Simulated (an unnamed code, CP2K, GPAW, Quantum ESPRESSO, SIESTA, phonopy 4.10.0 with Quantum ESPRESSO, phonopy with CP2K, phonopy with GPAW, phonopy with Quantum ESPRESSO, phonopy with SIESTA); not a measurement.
The system is TaBi, space group Pm-3m.

```
CELL_PARAMETERS angstrom
3.43857 0.00000 0.00000
0.00000 3.43857 0.00000
0.00000 0.00000 3.43857
ATOMIC_POSITIONS crystal
Bi 0.00000 0.00000 0.00000
Ta 0.50000 0.50000 0.50000
```

Computed with phonopy 4.10.0 with Quantum ESPRESSO 7.5: DFT LDA, scalar-relativistic, plane waves, JTH PAW pseudopotentials. Settings: X LDA, P JTH PAW, cutoff 40 Ry, smearing width 0.00735 Ry, 12×12×12 k-mesh, own relaxed cell on, 1×1×1 supercell, displacement 0.02 Å, n displaced cells 2.

No LO-TO term; unit eigenvectors of the mass-weighted matrix.

Question: What does the calculation give for the vibrational modes at Γ?

2 atoms give 6 modes, of which three are translations at zero and 3 are optical. In the optical mode the centre of mass rests, so Ta takes the share M(Bi)/(M(Ta) + M(Bi)) = 54 % of the kinetic energy. The highest mode in this list at Γ, 137.3 cm⁻¹, has its largest share on Ta (54 % of the kinetic energy).

Modes at Γ, with each element's share of the kinetic energy:

```tsv
mode	frequency (cm⁻¹)	symmetry	Bi %	Ta %
1	0.0	T1u	54	46
2	0.0	T1u	54	46
3	0.0	T1u	54	46
4	137.3	T1u	46	54
5	137.3	T1u	46	54
6	137.3	T1u	46	54
```

Displacements in mode 4 (137.3 cm⁻¹), the largest set to 1:
```
Bi1  0.00  0.00 -0.87
Ta2  0.00  0.00  1.00
```

Cost of the run (Quantum ESPRESSO, forces on displaced supercells, LDA, TaBi, 2 atoms, k-mesh 12×12×12, supercell 1×1×1): 81 s of wall time on 4 threads of AMD EPYC (Zen 3), shared host.

[Host names and launcher messages were left out of these logs when they were recorded.]

[Logs are printed without paths, hosts, clocks, repeated set-up lines and the standing remarks that a program may print on its own settings, such as how far it seeks lower states.]

[Hosts, paths, dates, database ids (printed as entryN), source tags and the programs' standing remarks are cut or masked in the printed files.]
